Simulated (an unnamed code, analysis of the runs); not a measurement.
# Scatterers in a linear Ag chain, part 5 of 6

Which defect blocks the current most, and in which spin?

unnamed code; DFT LDA, plane waves, PAW; relaxation of a chain's period (the session's first sound run).

So far, transmission at the energy nearest the Fermi level, one spin: step 5 (transmission between the leads, 14 atoms, defect SS set into the chain) 0.466; step 8 (the open system, 14 atoms, defect CO placed at the side, bridge site) 0.218.

**9. Conductance and thermopower from T(E), 14 atoms**

This step: Landauer integrals over the computed T(E), interpolated linearly between its energies (analysis of the runs above).

Numbers from this step:

- conductance at 300 K, interpolated from T(E): 0.2177 G₀
- thermopower at 300 K: -0.7879 μV/K
- Lorenz number over L0: 0.9947

T(E) held rigid; rough near sharp steps of T(E). The conductance at 300 K by shift of the leads' level:

shift of the leads' level (eV), log10 conductance at 300 K (G₀) and a bar from the least value:
```
    -1.25       -2.3 
    -1.15       -1.1 ################
    -1.05       -0.8 ####################
    -0.95       -0.8 ####################
    -0.85       -0.8 ####################
    -0.75       -0.7 ####################
    -0.65       -0.8 ####################
    -0.55       -0.8 ####################
    -0.45       -0.8 ####################
    -0.35       -0.7 #####################
    -0.25       -0.7 #####################
    -0.15       -0.7 #####################
    -0.05       -0.7 ######################
     0.05       -0.7 ######################
     0.15       -0.7 ######################
     0.25       -0.7 ######################
     0.35       -0.6 ######################
     0.45       -0.6 #######################
     0.55       -0.5 #######################
     0.65       -0.4 ########################
     0.75       -0.3 ##########################
     0.85       -0.2 ###########################
     0.95       -0.1 #############################
     1.05        0.0 ##############################
     1.15        0.0 ##############################
     1.25        0.0 ##############################
     1.35       -0.1 #############################
     1.45       -0.1 #############################
     1.55       -0.1 ############################
     1.65       -0.2 ############################
```

T(E) held rigid; rough near sharp steps of T(E). Table of thermopower at 300 K by shift of the leads' level:

| shift of the leads' level (eV) | thermopower at 300 K (μV/K) |
| --- | --- |
| -1.25 | -355 |
| -1.15 | -103 |
| -1.10 | -41.8 |
| -1.00 | -5.50 |
| -0.95 | -4.28 |
| -0.85 | -3.35 |
| -0.80 | -1.73 |
| -0.70 | 1.10 |
| -0.60 | 0.812 |
| -0.55 | -0.289 |
| -0.45 | -2.85 |
| -0.40 | -3.82 |
| -0.30 | -4.58 |
| -0.25 | -4.37 |
| -0.15 | -3.07 |
| -0.05 | -1.42 |
| 0.00 | -0.788 |
| 0.10 | -0.386 |
| 0.15 | -0.715 |
| 0.25 | -2.42 |
| 0.30 | -3.73 |
| 0.40 | -7.00 |
| 0.45 | -8.85 |
| 0.55 | -12.7 |
| 0.65 | -16.2 |
| 0.70 | -17.5 |
| 0.80 | -18.9 |
| 0.85 | -18.6 |
| 0.95 | -15.4 |
| 1.00 | -12.6 |
| 1.10 | -5.34 |
| 1.20 | 1.56 |
| 1.25 | 4.13 |
| 1.35 | 6.99 |
| 1.40 | 7.40 |
| 1.50 | 6.84 |
| 1.55 | 6.14 |
| 1.65 | 4.38 |

The two levels move by half the bias each and T(E) is held rigid. The current from the zero-bias T(E) by bias:

| bias (V) | current from the zero-bias T(E) (μA) |
| --- | --- |
| 0.000 | 0 |
| 0.100 | 1.69 |
| 0.200 | 3.37 |
| 0.300 | 5.04 |
| 0.400 | 6.69 |
| 0.500 | 8.34 |
| 0.600 | 9.97 |
| 0.700 | 11.6 |
| 0.800 | 13.2 |
| 0.900 | 14.9 |
| 1.000 | 16.6 |
| 1.100 | 18.4 |
| 1.200 | 20.3 |
| 1.300 | 22.3 |
| 1.400 | 24.5 |
| 1.500 | 26.9 |
| 1.600 | 29.5 |
| 1.700 | 32.3 |
| 1.800 | 35.5 |
| 1.900 | 38.9 |
| 2.000 | 42.6 |

The thermopower is -0.788 μV/K. The Lorenz ratio is 0.99, where the Wiedemann-Franz law gives 1. Moving the level by up to 0.1 eV either way gives -2.2 to -0.39 μV/K.

**10. Relaxation of the scattering region, 12 atoms, spin none, defect one Ag replaced by K**

This step: DFT LDA, plane waves, PAW; relaxation of a junction in a chain, ends held (unnamed code).

System of this step: linear Ag chain, one Ag replaced by K. The cell holds 12 atoms: 11 Ag and 1 K. Cell: a = 7.500 Å, b = 7.500 Å, c = 31.572 Å, α = 90.0°, β = 90.0°, γ = 90.0°. Regions: held atoms, 7 atoms (7 Ag); free atoms, 5 atoms (4 Ag and 1 K). Vacuum lies along a and b. The structure's axis is c.

5 atoms at the defect are free to relax, while 7 stay where the perfect chain has them, so that the ends still repeat as a lead.

Input file input.yaml:

```yaml
crystal:
  lattice:
    - [7.5, 0.0, 0.0]
    - [0.0, 7.5, 0.0]
    - [0.0, 0.0, 31.5724161237]
  atoms:
    - { symbol: Ag, position: [0.5, 0.5, 0.0] }
    - { symbol: Ag, position: [0.5, 0.5, 0.080577763] }
    - { symbol: Ag, position: [0.5, 0.5, 0.161155527] }
    - { symbol: Ag, position: [0.5, 0.5, 0.24173329] }
    - { symbol: Ag, position: [0.5, 0.5, 0.322311054] }
    - { symbol: Ag, position: [0.5, 0.5, 0.402888817] }
    - { symbol: K, position: [0.5, 0.5, 0.5] }
    - { symbol: Ag, position: [0.5, 0.5, 0.597111183] }
    - { symbol: Ag, position: [0.5, 0.5, 0.677688946] }
    - { symbol: Ag, position: [0.5, 0.5, 0.75826671] }
    - { symbol: Ag, position: [0.5, 0.5, 0.838844473] }
    - { symbol: Ag, position: [0.5, 0.5, 0.919422237] }
kpoints:
  mp_grid: { grid: [1, 1, 2] }
scf:
  occupations: { method: fermi_dirac, width: 0.05 }
hamiltonian:
  xc: lda
relax:
  constraints: [{ sites: [0, 1, 2, 3, 9, 10, 11] }]
  f_tol: 0.03
  max_steps: 40
```

Started as:

```sh
> dft run input.yaml --threads 4 --pin off --max-ram 8192MiB --backend cpu --events-out ev --progress --plain --runs-dir out
```

Numbers of over 12 decimals in the logs are rounded to 6 here.

What it wrote:

```text
[...]
Crystal: 12 atoms, lattice volume = 1775.948 Å³
Basis set: ecut = 420 eV, 34681 PW (Γ)
Bands: 131, of which v1, the nominal top of the filled ones, is band 109 counted from 1 (108 counted from 0)
Symmetry: 16 space group operations
[...]
k-points: 2
[...]
SCF iter   1: F=—  HF=-83514.046124 eV  |F-HF|=—  |Δ(HF+E_count)|=         —  Δρ=3.04e-3  dr2=3.20e-1  ethr=1.77e-3  ⟨swp⟩=7.5  Hψ=1103  notcnv=0  defer=10
[...]
SCF iter   6: F=-83514.004406 eV  HF=-83514.004408 eV  |F-HF|=2.12e-6  |Δ(HF+E_count)|=   1.24e-5  Δρ=1.60e-5  dr2=7.01e-6  ethr=1.03e-8  ⟨swp⟩=2.5  Hψ=848  notcnv=0
SCF 1 converged in 6 iterations: F = -83514.004406 eV  dr2 = 7.01e-6
[...]
relax step   1: F+E_penalty+E_count = -83514.00440603 eV  Δ(F+E_penalty+E_count) = +0.000e0 eV  max|allowed force component| = 8.060e-2 eV/Å  Δτ_max = 0.0000 Å  (6 SCF iters, dr2 threshold 2.25e-5 eV, accepted)
[...]
SCF iter   6: F=-83514.006754 eV  HF=-83514.006754 eV  |F-HF|=2.42e-9  |Δ(HF+E_count)|=   8.29e-8  Δρ=8.36e-7  dr2=1.73e-8  ethr=4.59e-11  ⟨swp⟩=4.0  Hψ=829  notcnv=0
SCF 2 converged in 6 iterations: F = -83514.006754 eV  dr2 = 1.73e-8
relax step   2: F+E_penalty+E_count = -83514.00675443 eV  Δ(F+E_penalty+E_count) = -2.348e-3 eV  max|allowed force component| = 3.660e-2 eV/Å  Δτ_max = 0.0155 Å  (6 SCF iters, accepted)
SCF iter   1: F=—  HF=-83514.007787 eV  |F-HF|=—  |Δ(HF+E_count)|=         —  Δρ=8.66e-5  dr2=1.72e-4  ethr=4.06e-7  ⟨swp⟩=5.0  Hψ=681  notcnv=0  defer=26
[...]
SCF iter   5: F=-83514.007011 eV  HF=-83514.007011 eV  |F-HF|=7.25e-8  |Δ(HF+E_count)|=   5.29e-7  Δρ=2.16e-6  dr2=9.19e-8  ethr=4.59e-11  ⟨swp⟩=3.0  Hψ=972  notcnv=0
SCF 3 converged in 5 iterations: F = -83514.007011 eV  dr2 = 9.19e-8
relax step   3: F+E_penalty+E_count = -83514.00701051 eV  Δ(F+E_penalty+E_count) = -2.561e-4 eV  max|allowed force component| = 4.780e-3 eV/Å  Δτ_max = 0.0074 Å  (5 SCF iters, accepted)
SCF converged after 5 iterations
Free energy (F): -83514.007011 eV
[...]
Internal energy: -83513.977742 eV  (E = F + TS)
E sigma→0 (E₀):  -83513.992376 eV
Entropy (-TS):   -0.029268 eV (-2.439 meV/atom)
Fermi energy:    -2.625666 eV
[...]
--- Forces (eV/Å), atoms counted from 1 ---
  atom   1  Ag     0.00000000     0.00000000     0.00000000
  atom   2  Ag     0.00000000    -0.00000000    -0.00208334
  atom   3  Ag     0.00000000     0.00000000     0.00980592
  atom   4  Ag    -0.00000000     0.00000000     0.08401926
  atom   5  Ag     0.00000000     0.00000000    -0.00432319
  atom   6  Ag    -0.00000000     0.00000000     0.00477999
  atom   7  K     -0.00000000    -0.00000000     0.00000000
  atom   8  Ag    -0.00000000     0.00000000    -0.00477999
  atom   9  Ag     0.00000000    -0.00000000     0.00432319
  atom  10  Ag    -0.00000000     0.00000000    -0.08401926
  atom  11  Ag     0.00000000    -0.00000000    -0.00980592
  atom  12  Ag     0.00000000     0.00000000     0.00208334
  max |Σ_I F_I| component: 4.34e-19 eV/Å
--- Relaxed structure (3 steps of the walk, 3 accepted, 0 SCFs on fresh bases) ---
  F+E_penalty+E_count = -83514.00701051 eV   max|allowed force component| = 4.780e-3 eV/Å
  atoms:
    - { symbol: Ag, position: [0.5, 0.5, 0.0] }
    - { symbol: Ag, position: [0.5, 0.5, 0.080577763] }
    - { symbol: Ag, position: [0.5, 0.5, 0.161156] }
    - { symbol: Ag, position: [0.5, 0.5, 0.24173329] }
    - { symbol: Ag, position: [0.5, 0.5, 0.322907] }
    - { symbol: Ag, position: [0.5, 0.5, 0.403588] }
    - { symbol: K, position: [0.5, 0.5, 0.5] }
    - { symbol: Ag, position: [0.5, 0.5, 0.596412] }
    - { symbol: Ag, position: [0.5, 0.5, 0.677093] }
    - { symbol: Ag, position: [0.5, 0.5, 0.75826671] }
    - { symbol: Ag, position: [0.5, 0.5, 0.838844] }
    - { symbol: Ag, position: [0.5, 0.5, 0.919422237] }
```

Elapsed: 17 s, on 4 threads of Arm Neoverse V2, shared host; peak memory 2 GiB.

Relaxation path:

| step | energy less that of the first step (eV) | largest force component (eV/Å) |
| --- | --- | --- |
| 1 | 0.0000 | 0.0806 |
| 2 | -0.0023 | 0.0366 |
| 3 | -0.0026 | 0.0048 |

Forces are held to the 16 operations that the run works with; a distortion that breaks them can't arise in this run.

The atoms that moved most (Å):

| atom | dx | dy | dz | length |
| --- | --- | --- | --- | --- |
| Ag8 | 0.000 | 0.000 | -0.022 | 0.022 |
| Ag6 | 0.000 | 0.000 | 0.022 | 0.022 |
| Ag9 | 0.000 | 0.000 | -0.019 | 0.019 |
| Ag5 | 0.000 | 0.000 | 0.019 | 0.019 |

This step gave:

```yaml
energy_at_zero_smearing: -83513.9924 eV
```

The largest force component on a free atom ends at 0.005 eV/Å, under the limit of 0.03. K ends nearest to Ag at 3.04 Å and Ag at 3.04 Å.

**11. The open system, 12 atoms, defect one Ag replaced by K**

This step: DFT LDA, plane waves, PAW; transmission of a junction in a chain (unnamed code).

The transmission is computed for this geometry in the same way.

Input file input.yaml:

```yaml
crystal:
  lattice:
    - [7.5, 0.0, 0.0]
    - [0.0, 7.5, 0.0]
    - [0.0, 0.0, 31.5724161237]
  atoms:
    - { symbol: Ag, position: [0.5, 0.5, 0.0] }
    - { symbol: Ag, position: [0.5, 0.5, 0.080577763] }
    - { symbol: Ag, position: [0.5, 0.5, 0.161155527] }
    - { symbol: Ag, position: [0.5, 0.5, 0.24173329] }
    - { symbol: Ag, position: [0.5, 0.5, 0.3229074436] }
    - { symbol: Ag, position: [0.5, 0.5, 0.4035880529] }
    - { symbol: K, position: [0.5, 0.5, 0.5] }
    - { symbol: Ag, position: [0.5, 0.5, 0.5964119471] }
    - { symbol: Ag, position: [0.5, 0.5, 0.6770925564] }
    - { symbol: Ag, position: [0.5, 0.5, 0.75826671] }
    - { symbol: Ag, position: [0.5, 0.5, 0.838844473] }
    - { symbol: Ag, position: [0.5, 0.5, 0.919422237] }
kpoints:
  mp_grid: { grid: [1, 1, 4] }
scf:
  occupations: { method: fermi_dirac, width: 0.05 }
hamiltonian:
  xc: lda
output:
  transmission:
    e_range: [-2, 2]
    de: 0.035
    kmesh: [1, 1]
    reduced_basis: true
    leads: [[11, 0]]
  dos: { projected: true, e_range: [-4, 3] }
  write_potential: true
  write_density: true
  volumetric_format: npy
```

What it wrote:

```text
[...]
Crystal: 12 atoms, lattice volume = 1775.948 Å³
Basis set: ecut = 420 eV, 34681 PW (Γ)
Bands: 131, of which v1, the nominal top of the filled ones, is band 109 counted from 1 (108 counted from 0)
Symmetry: 16 space group operations
[...]
k-points: 3 of 4
[...]
SCF iter   1: F=—  HF=-83514.058104 eV  |F-HF|=—  |Δ(HF+E_count)|=         —  Δρ=3.06e-3  dr2=3.34e-1  ethr=1.77e-3  ⟨swp⟩=7.0  Hψ=1650  notcnv=0  defer=15
[...]
SCF iter   8: F=-83514.015091 eV  HF=-83514.015091 eV  |F-HF|=6.00e-9  |Δ(HF+E_count)|=   3.09e-7  Δρ=1.70e-6  dr2=6.64e-8  ethr=4.59e-11  ⟨swp⟩=13.0  Hψ=1837  notcnv=0
SCF 1 converged in 8 iterations: F = -83514.015091 eV  dr2 = 6.64e-8
[...]
transmission: 40 of 240 steps passed
transmission: 80 of 240 steps passed
[...]
transmission: 240 of 240 steps passed
SCF converged after 8 iterations
Free energy (F): -83514.015091 eV
[...]
Internal energy: -83513.994320 eV  (E = F + TS)
E sigma→0 (E₀):  -83514.004705 eV
Entropy (-TS):   -0.020771 eV (-1.731 meV/atom)
Fermi energy:    -2.623614 eV
[...]
--- Band table (eV) ---
  k-point 0: bands = [... 105 lower, -3.7192, -3.4738, -3.2619, -2.7518, -2.5031, -1.6195, -1.2980, -0.0420, ... 18 higher]
  k-point 1: bands = [... 105 lower, -3.7023, -3.5046, -3.2176, -2.8362, -2.3929, -1.7870, -1.0933, -0.3686, ... 18 higher]
  k-point 2: bands = [... 105 lower, -3.6835, -3.5336, -3.1692, -2.9075, -2.2776, -1.9319, -0.8379, -0.6471, ... 18 higher]
--- Transmission ---
  basis      : 497 plane waves across, 40 finite elements along
  points     : 1, standing for a mesh of 1 x 1
[...]
filled         : 30.9 meV over the level at which it is neutral
    channels       : 1.000000e0 a spin
[...]
junction   : crystal 0 to crystal 0, 0.57 to 29.60 Å
    transmission   : 4.093568e-1 a spin
[...]
conductance    : 5.6153e13 S/m² at 300 K (5.6143e13 on every other energy)
[...]
resistance     : 1.0549e-2 Ω µm² beyond half of each lead's own
```

Wall time 52 s (4 threads); peak memory 3 GiB.

This step gave:

```yaml
energy_at_zero_smearing: -83514.0047 eV
transmission_at_the_energy_nearest_the_fermi_level_one_spin: 0.4094
step_of_the_lead_s_hamiltonian: 93.8 meV
conductance_of_the_junction: 0.4077 G₀
```

Table of transmission, one spin by energy, zero at the Fermi level:

| energy (eV) | transmission, one spin |
| --- | --- |
| -2.000 | 0.00175 |
| -1.790 | 3.6e-4 |
| -1.615 | 9.1e-5 |
| -1.405 | 0 |
| -1.195 | 0.0841 |
| -0.985 | 0.138 |
| -0.810 | 0.163 |
| -0.600 | 0.155 |
| -0.390 | 0.229 |
| -0.215 | 0.336 |
| -0.005 | 0.409 |
| 0.205 | 0.401 |
| 0.415 | 0.383 |
| 0.590 | 0.390 |
| 0.800 | 0.429 |
| 1.010 | 0.495 |
| 1.185 | 0.562 |
| 1.395 | 0.648 |
| 1.605 | 0.732 |
| 1.815 | 0.814 |

Open channels of the lead, one spin against energy, zero at the Fermi level:

energy (eV), open channels of the lead, one spin and a bar:
```
    -2.00       3.00 ##############################
    -1.90       3.00 ##############################
    -1.79       3.00 ##############################
    -1.69       1.00 ##########
    -1.58       1.00 ##########
    -1.48       0.00 
    -1.37       0.00 
    -1.23       0.00 
    -1.12       1.00 ##########
    -1.02       1.00 ##########
    -0.92       1.00 ##########
    -0.81       1.00 ##########
    -0.70       1.00 ##########
    -0.60       1.00 ##########
    -0.49       1.00 ##########
    -0.39       1.00 ##########
    -0.28       1.00 ##########
    -0.18       1.00 ##########
    -0.07       1.00 ##########
    -0.01       1.00 ##########
     0.07       1.00 ##########
     0.17       1.00 ##########
     0.28       1.00 ##########
     0.38       1.00 ##########
     0.48       1.00 ##########
     0.59       1.00 ##########
     0.69       1.00 ##########
     0.80       1.00 ##########
     0.91       1.00 ##########
     1.01       1.00 ##########
     1.11       1.00 ##########
     1.22       1.00 ##########
     1.36       1.00 ##########
     1.47       1.00 ##########
     1.57       1.00 ##########
     1.68       1.00 ##########
     1.78       1.00 ##########
     1.89       1.00 ##########
     1.99       1.00 ##########
```

Projected DOS an atom over height of the atomic layer and energy from the Fermi level. Layers: Ag Ag Ag Ag Ag Ag K Ag Ag Ag Ag Ag (hydrogen named only where alone); broadened by a Gaussian of 0.15 eV, since few k-points sample the long cell.

Ten even steps from '_' (0.0 states/eV) to '@' (9.9 states/eV), each cell a mean:
```
________________________
________________________
________________________
________________________
________________________
________________________
________________________
________________________
________________________
__....______________....
....____....__....____..
....__......__......__..
::::::::..______..::::::
::::::--..______..--::::
----..==::______::==..--
==@@==%%==..__..==%%==@@
%%**%%++%%==__==%%++%%**
**--**--%%@@__@@%%--**--
::::..::::@@__@@::::..::
::..::::__--__--__::::..
--::--..----__----..--::
--..::::==--__--==::::..
```
Columns: height of the atomic layer (Å) from 0 to 29.0 (not evenly spaced); rows upwards: energy from the Fermi level (eV) from -3.98 to 1.47.

The conductance is 0.408 G₀, with 1 channel a spin open in the lead. The lead's Hamiltonian steps by 93.8 meV, which the program calls too much for a lead. The largest term of the program's error estimate is 5 %.

(Continued in part 6 of 6.)

[Logs are printed without paths, hosts, clocks, repeated set-up lines and the standing remarks that a program may print on its own settings, such as how far it seeks lower states.]

[Hosts, paths, dates, database ids (printed as entryN), source tags and the programs' standing remarks are cut or masked in the printed files.]
